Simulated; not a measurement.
**1T-SbSI monolayer in a perpendicular field**

Aim: how the 1T-SbSI monolayer screens a field along its normal, and what the field does to its bands. A positive field points along +c.

Main program and level: unnamed code; plane-wave DFT, PBE-D3(BJ), built-in PAW (set soft_1); PAW set soft_1.

### 1. Starting point

The cell holds 3 atoms: 1 I, 1 Sb and 1 S. Its edges and angles: a = 4.137 Å, b = 4.137 Å, c = 36.772 Å, α = 90.0°, β = 90.0°, γ = 120.0°. Vacuum lies along c.

### 2. Relaxation

The starting cell is a guess, so the in-plane lattice and the atoms are relaxed first, with the slab cut off from its images along the normal.

Input file input.yaml:

```yaml
crystal:
  lattice:
    - [4.137, 0.0, 0.0]
    - [-2.0685, 3.5827470955, 0.0]
    - [0.0, 0.0, 36.7719264483]
  atoms:
    - { symbol: I, position: [0.6666666667, 0.3333333333, 0.4609494698] }
    - { symbol: Sb, position: [0.0, 0.0, 0.5097938754] }
    - { symbol: S, position: [0.3333333333, 0.6666666667, 0.5390505302] }
  periodic: [true, true, false]
kpoints:
  mp_grid: { grid: [12, 12, 1] }
hamiltonian:
  xc: pbe
  dispersion: d3bj
  pseudopotentials: { kind: paw, paw: { folder: soft_1 } }
scf:
  occupations: { method: fermi_dirac, width: 0.05 }
  convergence: { dr2_threshold: 1.0e-09 }
relax:
  f_tol: 0.004
  max_steps: 90
  cell: {}
output:
  write_potential: true
  write_density: true
  volumetric_format: npy
```

The run is started by

```bash
$ dft run input.yaml --threads 2 --pin off --max-ram 3072MiB --backend cpu --events-out ev --progress --plain --runs-dir out
```

Numbers of over 12 decimals in the logs are rounded to 6 here.

Log:

```text
Warning: relax.cell: scf.convergence.dr2_threshold = 1e-9 eV is looser than the 1.81064852721e-10 eV advised for a relaxation that steers and ends on the stress (1e-10 eV for each atom of the cell: 3, times the square of relax.cell.stress_2d_tol = 0.05 N/m over 12.9 Å (the atoms' height at the walk's start and 5 Å past either face), 3.884e-2 GPa, over a crystal's default 0.05). What an SCF threshold leaves in a stress goes as its square root, and in the free energy as the threshold itself, and one threshold admits the most on a small cell: [figures from the program's tests cut] Set scf.convergence.dr2_threshold to 1.81064852721e-10 eV or tighter. [rest of the remark cut]
Engine: dft, aarch64-unknown-linux-gnu
Pseudopotentials: kind: paw
Pseudopotential: I, paw, valence charge 17, recommended cutoff 420 eV (normal), soft_1/I.paw
Pseudopotential: Sb, paw, valence charge 15, recommended cutoff 420 eV (normal), soft_1/Sb.paw
Pseudopotential: S, paw, valence charge 6, recommended cutoff 420 eV (normal), soft_1/S.paw
Functional definition: PBE
  parameter kappa = 0.804
  parameter beta = 0.066725
  exchange = pbe_x(kappa = kappa, mu = beta*pi^2/3)
  correlation = pbe_c(beta = beta)
Crystal: 3 atoms, lattice volume = 545.027 Å³
Basis set: ecut = 420 eV, 10515 PW (Γ), exchange–correlation on 60×60×500 points (8 copies of the dense FFT grid, shifted against one another)
Bands: 23, of which v1, the nominal top of the filled ones, is band 19 counted from 1 (18 counted from 0)
Symmetry: 6 space group operations
Space group: P3m1 (ITA 156), of the structure as read, at distance tolerance 8.2e-5 Å
k-points: 19 of 144 (time reversal used)
Non-local potential: I, projectors of the file, l = 0: 2, l = 1: 2, l = 2: 2, l = 3: 1
Non-local potential: Sb, projectors of the file, l = 0: 2, l = 1: 2, l = 2: 2, l = 3: 1
Non-local potential: S, projectors of the file, l = 0: 2, l = 1: 2, l = 2: 1
PAW form: soft (Blöchl's): semilocal exchange-correlation on the pseudo side does not see the compensation charge
PAW one-centre angular grid: I, 590 points (default); XC on 64 Gauss nodes
PAW one-centre angular grid: Sb, 590 points (default); XC on 64 Gauss nodes
PAW one-centre angular grid: S, 110 points (default); XC on 64 Gauss nodes
Initial density: superposition of atomic densities (neutral atoms: chi_scale 0, normalization atom)
Initial wavefunctions: pseudopotential atomic-orbital guess
Functional: x = pbe(κ = 0.804, μ = 0.219515), c = pbe(β = 0.066725)
SCF iter   1: F=—  HF=-14901.366572 eV  |F-HF|=—  |Δ(HF+E_count)|=         —  Δρ=1.30e-2  dr2=2.59e0  ethr=3.10e-3  ⟨swp⟩=17.6  Hψ=3806  notcnv=0
preconditioner: auto → Resta (q_TF=auto, 1.750 Å⁻¹)  ε∞=1.5  [insulator: Δε(μ)=1.372 eV  Ē_g=9.396 eV  σ=0.050 eV  W_gap=1.00  n_scr=20 (ndim 8)  ℏωp=6.7 eV  f_vac=0.810  D(μ)=0.00/eV (n_scr^D=0)  ε∞_Penn≈1.5  vacuum switching on, ρ_ref=6.4e-3 e/Å³]
SCF iter   2: F=—  HF=-14901.426671 eV  |F-HF|=—  |Δ(HF+E_count)|=   6.01e-2  Δρ=1.16e-2  dr2=6.02e0  ethr=3.10e-3  ⟨swp⟩=5.8  Hψ=1166  notcnv=0  recentre
SCF iter   3: F=—  HF=-14900.934949 eV  |F-HF|=—  |Δ(HF+E_count)|=   4.92e-1  Δρ=6.35e-3  dr2=9.67e-1  ethr=3.10e-3  ⟨swp⟩=5.7  Hψ=1084  notcnv=0
SCF iter   4: F=—  HF=-14900.808856 eV  |F-HF|=—  |Δ(HF+E_count)|=   1.26e-1  Δρ=2.42e-3  dr2=2.55e-2  ethr=2.54e-3  ⟨swp⟩=3.7  Hψ=750  notcnv=0
SCF iter   5: F=—  HF=-14900.809127 eV  |F-HF|=—  |Δ(HF+E_count)|=   2.71e-4  Δρ=8.36e-4  dr2=4.97e-3  ethr=6.70e-5  ⟨swp⟩=3.3  Hψ=964  notcnv=0
SCF iter   6: F=—  HF=-14900.808294 eV  |F-HF|=—  |Δ(HF+E_count)|=   8.34e-4  Δρ=2.12e-4  dr2=3.78e-4  ethr=1.31e-5  ⟨swp⟩=3.3  Hψ=788  notcnv=0
SCF iter   7: F=—  HF=-14900.808318 eV  |F-HF|=—  |Δ(HF+E_count)|=   2.40e-5  Δρ=6.73e-5  dr2=2.90e-5  ethr=9.95e-7  ⟨swp⟩=2.8  Hψ=709  notcnv=0
SCF iter   8: F=—  HF=-14900.808317 eV  |F-HF|=—  |Δ(HF+E_count)|=   2.73e-7  Δρ=2.25e-5  dr2=3.58e-6  ethr=7.63e-8  ⟨swp⟩=2.8  Hψ=779  notcnv=0
SCF iter   9: F=—  HF=-14900.808302 eV  |F-HF|=—  |Δ(HF+E_count)|=   1.49e-5  Δρ=5.42e-6  dr2=2.44e-7  ethr=9.41e-9  ⟨swp⟩=2.6  Hψ=703  notcnv=0
SCF iter  10: F=—  HF=-14900.808302 eV  |F-HF|=—  |Δ(HF+E_count)|=   5.10e-8  Δρ=9.91e-7  dr2=2.19e-8  ethr=6.43e-10  ⟨swp⟩=3.4  Hψ=862  notcnv=0
SCF iter  11: F=-14900.808302 eV  HF=-14900.808302 eV  |F-HF|=5.82e-11  |Δ(HF+E_count)|=   5.32e-9  Δρ=2.77e-7  dr2=4.17e-10  ethr=2.63e-12  ⟨swp⟩=11.2  Hψ=3905  notcnv=0
SCF 1 converged in 11 iterations: F = -14900.808302 eV  dr2 = 4.17e-10
  greatest PAW one-centre occupation: 0.999 electrons in one spin orbital (limit 2), on the I atom at site 0 (counted from 0), in its partial waves of l = 2
relax step   1: F+E_penalty+E_count = -14900.80830249 eV  Δ(F+E_penalty+E_count) = +0.000e0 eV  max|allowed force component| = 1.819e0 eV/Å  Δτ_max = 0.0000 Å  P = +2.384 N/m  Ω = 545.027 Å³  fix = [c, alpha, beta]  reactions: c +0.000 N/m  (11 SCF iters, accepted)
Crystal: 3 atoms, lattice volume = 547.289 Å³
Initial density: handed on by an earlier stage of this run
Initial wavefunctions: those handed on with the density
iter 1 solved again at ethr=8.21e-4 eV; its pass at ethr=3.10e-3 eV (dr2=3.12e-1 eV) is discarded
SCF iter   1: F=—  HF=-14901.175482 eV  |F-HF|=—  |Δ(HF+E_count)|=         —  Δρ=2.90e-3  dr2=3.31e-1  ethr=8.21e-4  ⟨swp⟩=1.9  Hψ=3313  notcnv=0
preconditioner: auto → Resta (q_TF=auto, 1.749 Å⁻¹)  ε∞=1.6  [insulator: Δε(μ)=1.415 eV  Ē_g=8.783 eV  σ=0.050 eV  W_gap=1.00  n_scr=20 (ndim 8)  ℏωp=6.7 eV  f_vac=0.804  D(μ)=0.00/eV (n_scr^D=0)  ε∞_Penn≈1.6  vacuum switching on, ρ_ref=5.6e-3 e/Å³]
SCF iter   2: F=—  HF=-14901.322805 eV  |F-HF|=—  |Δ(HF+E_count)|=   1.47e-1  Δρ=5.69e-3  dr2=2.18e0  ethr=8.21e-4  ⟨swp⟩=6.0  Hψ=1320  notcnv=0  recentre
SCF iter   3: F=—  HF=-14901.142179 eV  |F-HF|=—  |Δ(HF+E_count)|=   1.81e-1  Δρ=1.53e-3  dr2=3.55e-2  ethr=8.21e-4  ⟨swp⟩=5.1  Hψ=1108  notcnv=0
SCF iter   4: F=—  HF=-14901.137805 eV  |F-HF|=—  |Δ(HF+E_count)|=   4.37e-3  Δρ=3.51e-4  dr2=9.58e-4  ethr=9.34e-5  ⟨swp⟩=3.6  Hψ=771  notcnv=0
SCF iter   5: F=—  HF=-14901.137607 eV  |F-HF|=—  |Δ(HF+E_count)|=   1.98e-4  Δρ=1.68e-4  dr2=1.21e-4  ethr=2.52e-6  ⟨swp⟩=3.7  Hψ=856  notcnv=0
SCF iter   6: F=—  HF=-14901.137621 eV  |F-HF|=—  |Δ(HF+E_count)|=   1.43e-5  Δρ=5.01e-5  dr2=3.46e-5  ethr=3.19e-7  ⟨swp⟩=2.5  Hψ=837  notcnv=0
SCF iter   7: F=—  HF=-14901.137603 eV  |F-HF|=—  |Δ(HF+E_count)|=   1.87e-5  Δρ=1.98e-5  dr2=2.26e-6  ethr=9.10e-8  ⟨swp⟩=3.2  Hψ=720  notcnv=0
SCF iter   8: F=—  HF=-14901.137587 eV  |F-HF|=—  |Δ(HF+E_count)|=   1.54e-5  Δρ=5.25e-6  dr2=3.46e-7  ethr=5.95e-9  ⟨swp⟩=3.1  Hψ=755  notcnv=0
[...]
SCF iter   7: F=—  HF=-14901.197134 eV  |F-HF|=—  |Δ(HF+E_count)|=   2.26e-5  Δρ=7.25e-6  dr2=7.23e-7  ethr=3.39e-8  ⟨swp⟩=3.3  Hψ=802  notcnv=0
SCF iter   8: F=—  HF=-14901.197120 eV  |F-HF|=—  |Δ(HF+E_count)|=   1.40e-5  Δρ=2.45e-6  dr2=4.42e-8  ethr=1.90e-9  ⟨swp⟩=3.2  Hψ=809  notcnv=0
SCF iter   9: F=—  HF=-14901.197120 eV  |F-HF|=—  |Δ(HF+E_count)|=   2.07e-8  Δρ=6.28e-7  dr2=1.40e-9  ethr=1.16e-10  ⟨swp⟩=3.4  Hψ=914  notcnv=0
SCF iter  10: F=-14901.197120 eV  HF=-14901.197120 eV  |F-HF|=6.18e-11  |Δ(HF+E_count)|=   3.76e-9  Δρ=1.07e-7  dr2=7.99e-11  ethr=2.63e-12  ⟨swp⟩=12.1  Hψ=3275  notcnv=0
SCF 3 converged in 10 iterations: F = -14901.197120 eV  dr2 = 7.99e-11
relax step   3: F+E_penalty+E_count = -14901.19712039 eV  Δ(F+E_penalty+E_count) = -5.953e-2 eV  max|allowed force component| = 2.060e-1 eV/Å  Δτ_max = 0.1271 Å  P = -0.846 N/m  Ω = 531.453 Å³  energy of the carried Pulay correction = +2.257e-4 eV  fix = [c, alpha, beta]  reactions: c +0.000 N/m  (10 SCF iters, accepted)
[...]
relax step   4: F+E_penalty+E_count = -14901.20680084 eV  Δ(F+E_penalty+E_count) = -9.680e-3 eV  max|allowed force component| = 7.989e-2 eV/Å  Δτ_max = 0.0220 Å  P = -0.445 N/m  Ω = 522.788 Å³  energy of the carried Pulay correction = +3.728e-4 eV  fix = [c, alpha, beta]  reactions: c -0.000 N/m  (10 SCF iters, accepted)
[...]
relax step   5: F+E_penalty+E_count = -14901.20907553 eV  Δ(F+E_penalty+E_count) = -2.275e-3 eV  max|allowed force component| = 4.471e-2 eV/Å  Δτ_max = 0.0002 Å  P = -0.101 N/m  Ω = 518.102 Å³  energy of the carried Pulay correction = +4.534e-4 eV  fix = [c, alpha, beta]  reactions: c -0.000 N/m  (8 SCF iters, accepted)
[...]
relax step   6: F+E_penalty+E_count = -14901.20941781 eV  Δ(F+E_penalty+E_count) = -3.423e-4 eV  max|allowed force component| = 6.885e-3 eV/Å  Δτ_max = 0.0064 Å  P = +0.003 N/m  Ω = 515.915 Å³  energy of the carried Pulay correction = +4.912e-4 eV  fix = [c, alpha, beta]  reactions: c +0.000 N/m  (9 SCF iters, accepted)
[...]
relax step   7: F+E_penalty+E_count = -14901.20942027 eV  Δ(F+E_penalty+E_count) = -2.454e-6 eV  max|allowed force component| = 3.299e-4 eV/Å  Δτ_max = 0.0005 Å  P = +0.001 N/m  Ω = 515.938 Å³  energy of the carried Pulay correction = +4.908e-4 eV  fix = [c, alpha, beta]  reactions: c +0.000 N/m  (7 SCF iters, accepted)
Basis set: ecut = 420 eV, 10107 PW (Γ), exchange–correlation on 54×54×500 points (8 copies of the dense FFT grid, shifted against one another)
Initial wavefunctions: pseudopotential atomic-orbital guess (no wavefunctions were taken with the density)
iter 1 solved again at ethr=4.85e-6 eV; its pass at ethr=3.10e-3 eV (dr2=1.84e-3 eV) is discarded
SCF iter   1: F=—  HF=-14901.209020 eV  |F-HF|=—  |Δ(HF+E_count)|=         —  Δρ=1.89e-5  dr2=5.53e-7  ethr=4.85e-6  ⟨swp⟩=5.3  Hψ=5252  notcnv=0
eigensolver tolerance schedule: the retry pair's looser diagonalisation over-reported the residual by 3332.19 of it (diagonalisation noise at an unbounded share of the residual, at the tolerance the schedule requests for it); recorded, not acted on — ethr = c·dr2/N_el stays at c = 1.0e-1
preconditioner: auto → Resta (q_TF=auto, 1.766 Å⁻¹)  ε∞=1.6  [insulator: Δε(μ)=1.645 eV  Ē_g=8.686 eV  σ=0.050 eV  W_gap=1.00  n_scr=20 (ndim 8)  ℏωp=6.9 eV  f_vac=0.797  D(μ)=0.00/eV (n_scr^D=0)  ε∞_Penn≈1.6  vacuum switching on, ρ_ref=5.5e-3 e/Å³]
SCF iter   2: F=—  HF=-14901.208990 eV  |F-HF|=—  |Δ(HF+E_count)|=   3.05e-5  Δρ=8.29e-6  dr2=3.02e-7  ethr=1.45e-9  ⟨swp⟩=5.1  Hψ=1478  notcnv=0
SCF iter   3: F=—  HF=-14901.208990 eV  |F-HF|=—  |Δ(HF+E_count)|=   2.38e-7  Δρ=6.44e-6  dr2=1.76e-6  ethr=7.95e-10  ⟨swp⟩=3.1  Hψ=894  notcnv=0  recentre
SCF iter   4: F=—  HF=-14901.208990 eV  |F-HF|=—  |Δ(HF+E_count)|=   1.08e-7  Δρ=2.82e-6  dr2=1.12e-7  ethr=7.95e-10  ⟨swp⟩=2.5  Hψ=599  notcnv=0
SCF iter   5: F=—  HF=-14901.208990 eV  |F-HF|=—  |Δ(HF+E_count)|=   8.29e-9  Δρ=1.15e-6  dr2=2.34e-9  ethr=2.95e-10  ⟨swp⟩=1.9  Hψ=561  notcnv=0
SCF iter   6: F=-14901.208990 eV  HF=-14901.208990 eV  |F-HF|=2.93e-10  |Δ(HF+E_count)|=   3.28e-9  Δρ=3.59e-7  dr2=1.81e-10  ethr=2.63e-12  ⟨swp⟩=17.8  Hψ=3916  notcnv=0
SCF 8 converged in 6 iterations: F = -14901.208990 eV  dr2 = 1.81e-10
relax step   8: F+E_penalty+E_count = -14901.20898991 eV  Δ(F+E_penalty+E_count) = +4.304e-4 eV  max|allowed force component| = 4.610e-4 eV/Å  Δτ_max = 0.0000 Å  P = -0.001 N/m  Ω = 515.938 Å³  fix = [c, alpha, beta]  reactions: c -0.000 N/m  stress off target by 6.21e-4 N/m on what of the cell is left free  SCF on the basis re-selected at this cell (its energy is not comparable with the rows above)  (6 SCF iters)
basis re-selected at this cell: Δ(F+E_penalty+E_count) = +4.304e-4 eV, ΔP = -0.001 N/m vs the last step (what re-selecting the basis moved, of the pressure what is left beyond the Pulay correction that the steps carried, after the strain that the cell walked since its last selection, with what the two solves' SCF thresholds leave and, on support functions, any second-order correction that the steps lacked; it is no measure of the basis error at this ecutwfc). The dense FFT grid was sized anew with the basis: this SCF ran on 27×27×250 points, the steps before it on 30×30×250, so part of this shift can come from that change (see relax.cell in the input reference). [rest of the remark cut]
SCF converged after 6 iterations
Free energy (F): -14901.208990 eV
Harris-Foulkes:  -14901.208990 eV  (|F-HF|=2.93e-10)
Internal energy: -14901.208990 eV  (E = F + TS)
E sigma→0 (E₀):  -14901.208990 eV
Entropy (-TS):   -0.000000 eV (-0.000 meV/atom)
Fermi energy:    -4.954692 eV
--- Per-component energies (eV) ---
  E_band       = -1046.855207
  E_kinetic    = 424.175047
  E_local      = -74094.572863  (includes V_loc(G=0)·N_el)
  E_nonlocal   = 536.487305
  E_hartree    = 36528.539776
  E_xc         = -295.983129
  E_vxc        = -284.496748  (∫ρ·V_xc dr)
  E_paw        = -9930.214487  (= ΣΔE_a)
  E_vpaw       = -685.525414  (= ΣTr[D̂ρ^β])
  E_aug_tail   = -0.002350  (compensation charges beyond the density's cutoff)
  E_ewald      = 31931.133543
  E_disp       = -0.771832  (pairwise vdW)
  E_smearing   = -0.000000  (= −TS)
  E_closure    = 0.000000  (closes the sum)
  Σ components = -14901.208990   (vs F -14901.208990, Δ=0.00e0)
--- Forces (eV/Å), atoms counted from 1 ---
  atom   1  I      0.00000000    -0.00000000    -0.00024683
  atom   2  Sb     0.00000000    -0.00000000    -0.00021521
  atom   3  S     -0.00000000     0.00000000     0.00046047
  max |Σ_I F_I| component: 1.57e-6 eV/Å
--- 2D stress c σ (N/m, compression-positive) ---
       -0.000621      -0.000000      -0.000000
        0.000000      -0.000621      -0.000000
       -0.000000      -0.000000      -0.000000
  P = ½ c Tr σ = -0.0006 N/m
--- Band table (eV; the first three rows and the last of 19) ---
  k-point 0: bands = [... 15 lower, -7.7867, -6.4956, -6.3719, -6.3719, -4.2042, -3.5008, -3.5008, -0.6977]
  k-point 1: bands = [... 15 lower, -7.7099, -6.7787, -6.4007, -6.1490, -4.0359, -3.4496, -3.3823, -0.5937]
  k-point 2: bands = [... 15 lower, -7.7644, -7.3861, -6.4929, -5.8719, -4.0027, -3.0936, -2.9976, -0.3773]
  k-point 18: bands = [... 15 lower, -9.3738, -7.5425, -7.5190, -6.2641, -2.6607, -2.5728, -2.1413, 1.2947]
  the weakly bound empty levels are not read free of the cell's end (no_gap_told)
--- Relaxed structure (7 steps of the walk, 7 accepted, 1 SCFs on fresh bases) ---
  F+E_penalty+E_count = -14901.20898991 eV   max|allowed force component| = 4.610e-4 eV/Å   (the final SCF, on the basis selected at the relaxed cell)
  cell:  # Å, volume = 515.9376 Å³
    - [4.025085, 0.0, 0]
    - [-2.012543, 3.485826, 0]
    - [0, 0, 36.7719264483]
  atoms:
    - { symbol: I, position: [0.666667, 0.333333, 0.452255] }
    - { symbol: Sb, position: [0, 0, 0.510657] }
    - { symbol: S, position: [0.333333, 0.666667, 0.546882] }
```

Run time: 1.7 min. Hardware: 2 threads of Arm Neoverse V1, shared host; peak memory 0.73 GiB.

Step by step:

```csv
step,energy less that of the first step (eV),largest force component (eV/Å),volume (Å³)
1,0.0000,1.8188,545.03
2,-0.3293,0.5067,547.29
3,-0.3888,0.2060,531.45
4,-0.3985,0.0799,522.79
5,-0.4008,0.0447,518.10
6,-0.4011,0.0069,515.92
7,-0.4011,0.0003,515.94
8*,-0.4007,0.0005,515.94
```

Relaxation steps marked * repeat the geometry before them on a plane-wave basis chosen anew for their cell, so energy and pressure can jump there.

The run keeps the 6 symmetry operations that it works with, so distortions that break them were not tested.

```csv
cell as run,before,after,change
a (Å),4.137,4.025,-2.7 %
b (Å),4.137,4.025,-2.7 %
```

The atoms that moved most (Å, along periodic axes as changes of fractional coordinates times the final cell, across vacuum about the mean position):

```csv
atom,dx,dy,dz,length
I1,0.000,0.000,-0.320,0.320
S3,0.000,0.000,0.288,0.288
Sb2,0.000,0.000,0.032,0.032
```

The relaxed structure:

```
I Sb S
1.0
     4.02509    0.00000    0.00000
    -2.01254    3.48583    0.00000
     0.00000    0.00000   36.77193
I Sb S
1 1 1
Cartesian
  2.0125 1.1619 16.6303
  0.0000 0.0000 18.7778
  0.0000 2.3239 20.1099
```

The lattice constant a goes from 4.137 to 4.025 Å.

(Part 1 of 2 ends here.)

[Logs are printed without paths, hosts, clocks, repeated set-up lines and the standing remarks that a program may print on its own settings, such as how far it seeks lower states.]

[Hosts, paths, dates, database ids (printed as entryN), source tags and the programs' standing remarks are cut or masked in the printed files.]

[Maps of the electrostatic potential energy from the program leave out the sawtooth potential of an applied field or a dipole correction, so their vacuum need not be flat; planar profiles and work functions include it.]
